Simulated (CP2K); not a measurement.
# Core excitations of mercaptoethylene, part 3 of 3

Where do the core excitations of mercaptoethylene lie (S L₂,₃ and C K edges), and which settings decide that?

CP2K 2026.2; core excitations of mercaptoethylene by linear-response TDDFT with core-valence separation.

So far. Step 7 (Another functional, S L₂,₃ edge): The lowest line over the strength cut lies at 164.69 eV, against 162.25 eV (PBEh(45%), aug-cc-pVTZ). Step 8 (Another basis, S L₂,₃ edge): The lowest line over the strength cut lies at 163.66 eV, against 162.25 eV (PBEh(45%), aug-cc-pVTZ).

**9. Another basis, C K edge**

Level of this step: core excitations by linear-response TDDFT with core-valence separation, all-electron GAPW, PBEh(45%) (CP2K).

Changed: basis from aug-cc-pVTZ to 6-311G**.

Input file run.inp:

```
&GLOBAL
  PROJECT mol
  RUN_TYPE ENERGY
  PRINT_LEVEL LOW
  PREFERRED_DIAG_LIBRARY SCALAPACK
&END GLOBAL
&FORCE_EVAL
  &DFT
    BASIS_SET_FILE_NAME EMSL_BASIS_SETS
    POTENTIAL_FILE_NAME POTENTIAL
    AUTO_BASIS RI_XAS MEDIUM
    CHARGE 0
    &MGRID
      CUTOFF 300
      REL_CUTOFF 50
      NGRIDS 5
    &END MGRID
    &QS
      METHOD GAPW
    &END QS
    &POISSON
      PERIODIC NONE
      PSOLVER WAVELET
    &END POISSON
    &SCF
      SCF_GUESS ATOMIC
      EPS_SCF 1.0E-07
      MAX_SCF 60
    &END SCF
    &XC
      &XC_FUNCTIONAL
        &HYB_GGA_XC_PBEH
          _BETA 0.45
        &END HYB_GGA_XC_PBEH
      &END XC_FUNCTIONAL
      &HF
        FRACTION 0.45
        &MEMORY
          MAX_MEMORY 4800
        &END MEMORY
      &END HF
    &END XC
    &XAS_TDP
      &DONOR_STATES
        DEFINE_EXCITED BY_INDEX
        ATOM_LIST 1 2
        STATE_TYPES 1s 1s
        N_SEARCH 7
        LOCALIZE
      &END DONOR_STATES
      TAMM_DANCOFF T
      N_EXCITED 30
      GRID C 150 200
      &KERNEL
        RI_REGION 3
        &XC_FUNCTIONAL
          &HYB_GGA_XC_PBEH
            _BETA 0.45
          &END HYB_GGA_XC_PBEH
        &END XC_FUNCTIONAL
        &EXACT_EXCHANGE
          FRACTION 0.45
        &END EXACT_EXCHANGE
      &END KERNEL
    &END XAS_TDP
    &LOCALIZE
    &END LOCALIZE
  &END DFT
  &SUBSYS
    &CELL
      ABC 12 12 12
      PERIODIC NONE
    &END CELL
    &TOPOLOGY
      &CENTER_COORDINATES
      &END CENTER_COORDINATES
    &END TOPOLOGY
    &COORD
      C    -0.859191    0.393183   -0.068731
      C     0.023655   -0.614704   -0.046425
      S     1.764043   -0.546893    0.162902
      H    -0.560653    1.434773    0.047559
      H    -1.918888    0.184434   -0.209482
      H    -0.311375   -1.647975   -0.166567
      H     1.862409    0.797182    0.280743
    &END COORD
    &KIND C
      BASIS_SET 6-311G**
      POTENTIAL ALL
    &END KIND
    &KIND S
      BASIS_SET 6-311G**
      POTENTIAL ALL
    &END KIND
    &KIND H
      BASIS_SET 6-311G**
      POTENTIAL ALL
    &END KIND
  &END SUBSYS
&END FORCE_EVAL
```

The run is started by

```sh
$ OMP_NUM_THREADS=2 cp2k.psmp -i run.inp -o run.out
```

Numbers of over 12 decimals in the logs are rounded to 6 here.

The program printed:

```text
 [... SCF ...]
 Total energy:                                              -476.602908
 [...]
  # Start of calculations for donor state of type 1s for atom   1 of kind C
    The following localized MO(s) have been associated with the donor state(s)
    based on the overlap with the components of a minimal STO basis:
                                             Spin   MO index     overlap(sum)
                                                1          3          1.00005
[...]
Mulliken population analysis retricted to the associated MO(s) yields:
                                                  Spin  MO index     charge
                                                     1         2      1.000
    Calculations done:
    First singlet XAS excitation energy (eV):                281.660660
  !===========================================================================!
  !     End of TDDFPT driven X-rays absorption spectroscopy calculations      !
  !===========================================================================!
 ENERGY| Total FORCE_EVAL ( QS ) energy [hartree]           -476.602908
```

It took 33 s on 2 threads of Arm Neoverse V1, shared host; peak memory 1.1 GiB.

Against PBEh(45%) in aug-cc-pVTZ, the leading lines move by +0.12 eV (C1, to 280.81) and +0.10 eV (C2, to 281.66). The next line of C1 over the strength cut lies 3.24 eV higher, against 2.91.

| atom | energy (eV) | states | strength, one atom |
| --- | --- | --- | --- |
| C1 (bonded to C and 2 H) | 280.81 | 1 | 0.0491 |
|  | 284.05 | 1 | 0.0172 |
|  | 284.51 | 1 | 0.0170 |
|  | 285.34 | 1 | 0.0070 |
| C2 (bonded to C, S and H) | 281.66 | 1 | 0.0578 |
|  | 284.14 | 1 | 0.0336 |
|  | 285.33 | 1 | 0.0242 |
|  | 285.76 | 1 | 0.0050 |

**10. Another basis, S L₂,₃ edge**

Changed: basis from aug-cc-pVTZ to pc-1.

Input file run.inp:

```
&GLOBAL
  PROJECT mol
  RUN_TYPE ENERGY
  PRINT_LEVEL LOW
  PREFERRED_DIAG_LIBRARY SCALAPACK
&END GLOBAL
&FORCE_EVAL
  &DFT
    BASIS_SET_FILE_NAME EMSL_BASIS_SETS
    POTENTIAL_FILE_NAME POTENTIAL
    AUTO_BASIS RI_XAS MEDIUM
    CHARGE 0
    &MGRID
      CUTOFF 300
      REL_CUTOFF 50
      NGRIDS 5
    &END MGRID
    &QS
      METHOD GAPW
    &END QS
    &POISSON
      PERIODIC NONE
      PSOLVER WAVELET
    &END POISSON
    &SCF
      SCF_GUESS ATOMIC
      EPS_SCF 1.0E-07
      MAX_SCF 60
    &END SCF
    &RELATIVISTIC
      METHOD ZORA
      ZORA_TYPE MP
      TRANSFORMATION ATOM
    &END RELATIVISTIC
    &XC
      &XC_FUNCTIONAL
        &HYB_GGA_XC_PBEH
          _BETA 0.45
        &END HYB_GGA_XC_PBEH
      &END XC_FUNCTIONAL
      &HF
        FRACTION 0.45
        &MEMORY
          MAX_MEMORY 4800
        &END MEMORY
      &END HF
    &END XC
    &XAS_TDP
      &DONOR_STATES
        DEFINE_EXCITED BY_INDEX
        ATOM_LIST 3
        STATE_TYPES 2p
        N_SEARCH 7
        LOCALIZE
      &END DONOR_STATES
      TAMM_DANCOFF T
      N_EXCITED 16
      EXCITATIONS RCS_SINGLET
      EXCITATIONS RCS_TRIPLET
      SOC
      GRID S 150 200
      &KERNEL
        RI_REGION 3
        &XC_FUNCTIONAL
          &HYB_GGA_XC_PBEH
            _BETA 0.45
          &END HYB_GGA_XC_PBEH
        &END XC_FUNCTIONAL
        &EXACT_EXCHANGE
          FRACTION 0.45
        &END EXACT_EXCHANGE
      &END KERNEL
    &END XAS_TDP
    &LOCALIZE
    &END LOCALIZE
  &END DFT
  &SUBSYS
    &CELL
      ABC 12 12 12
      PERIODIC NONE
    &END CELL
    &TOPOLOGY
      &CENTER_COORDINATES
      &END CENTER_COORDINATES
    &END TOPOLOGY
    &COORD
      C    -0.859191    0.393183   -0.068731
      C     0.023655   -0.614704   -0.046425
      S     1.764043   -0.546893    0.162902
      H    -0.560653    1.434773    0.047559
      H    -1.918888    0.184434   -0.209482
      H    -0.311375   -1.647975   -0.166567
      H     1.862409    0.797182    0.280743
    &END COORD
    &KIND C
      BASIS_SET pc-1
      POTENTIAL ALL
    &END KIND
    &KIND S
      BASIS_SET pc-1
      POTENTIAL ALL
    &END KIND
    &KIND H
      BASIS_SET pc-1
      POTENTIAL ALL
    &END KIND
  &END SUBSYS
&END FORCE_EVAL
```

The program printed:

```text
 [... SCF ...]
 Total energy:                                              -478.150964
 [...]
  # Start of calculations for donor state of type 2p for atom   3 of kind S
    The following localized MO(s) have been associated with the donor state(s)
    based on the overlap with the components of a minimal STO basis:
                                             Spin   MO index     overlap(sum)
                                                1          5          1.53288
[...]
1         7      1.000
    Calculations done:
    First singlet XAS excitation energy (eV):                163.439313
    First triplet XAS excitation energy (eV):                163.234542
    First SOC XAS excitation energy (eV):                    162.868043
  !===========================================================================!
  !     End of TDDFPT driven X-rays absorption spectroscopy calculations      !
  !===========================================================================!
 ENERGY| Total FORCE_EVAL ( QS ) energy [hartree]           -478.150964
```

Elapsed: 30 s, on 2 threads; peak memory 1 GiB; 46 s of CPU time.

The lowest line over the strength cut lies at 163.06 eV, against 162.25 eV (PBEh(45%), aug-cc-pVTZ).

```
                  atom  energy (eV)  states  strength, one atom
S3 (bonded to C and H)       163.06       1              0.0021
                             163.34       1              0.0014
                             164.16       1              0.0018
                             164.42       1              0.0032
```

**11. The S L₂,₃ edge level by level**

```csv
level,exact exchange (%),S3 (eV)
PBEh(45%),45,162.3
PBEh(60%),60,164.7
PBEh(45%) + GW2X,45,164.4
```

First maxima of the broadened partial spectra.

**12. The C K edge level by level**

```csv
level,exact exchange (%),C1 (eV),C2 (eV)
PBEh(45%),45,280.69,281.56
PBEh(45%) + GW2X,45,285.05,285.69
```

Leading lines.

**13. What came out**

| Item | Value |
| --- | --- |
| C 1s ionisation energy, PBEh(45%) + GW2X | C1 290.18 and C2 291.09 eV |
| S L₂,₃ edge, leading lines, PBEh(45%) + GW2X | S3 164.39 eV |
| C K edge, leading lines, PBEh(45%) + GW2X | C1 285.05 eV and C2 285.69 eV |

At PBEh(45%) + GW2X the leading lines run from C1 (bonded to C and 2 H) to C2 (bonded to C, S and H) over 0.64 eV. Not shown: PBE at the C K edge, which gave a spurious low root or one that runs against the share of exact exchange. Lines are vertical, at one geometry, with no vibrational structure. GW2X ionisation energies and lines can be off by 1 to 2 eV either way, and a good line position may hide errors that cancel. Rydberg lines, and the discretised continuum above threshold, depend on the basis and the box.

[Banner, clock and machine lines of the logs are left out without a mark of their own.]

[Logs are printed without paths, hosts, clocks, repeated set-up lines and the standing remarks that a program may print on its own settings, such as how far it seeks lower states.]

[Hosts, paths, dates, database ids (printed as entryN), source tags and the programs' standing remarks are cut or masked in the printed files.]
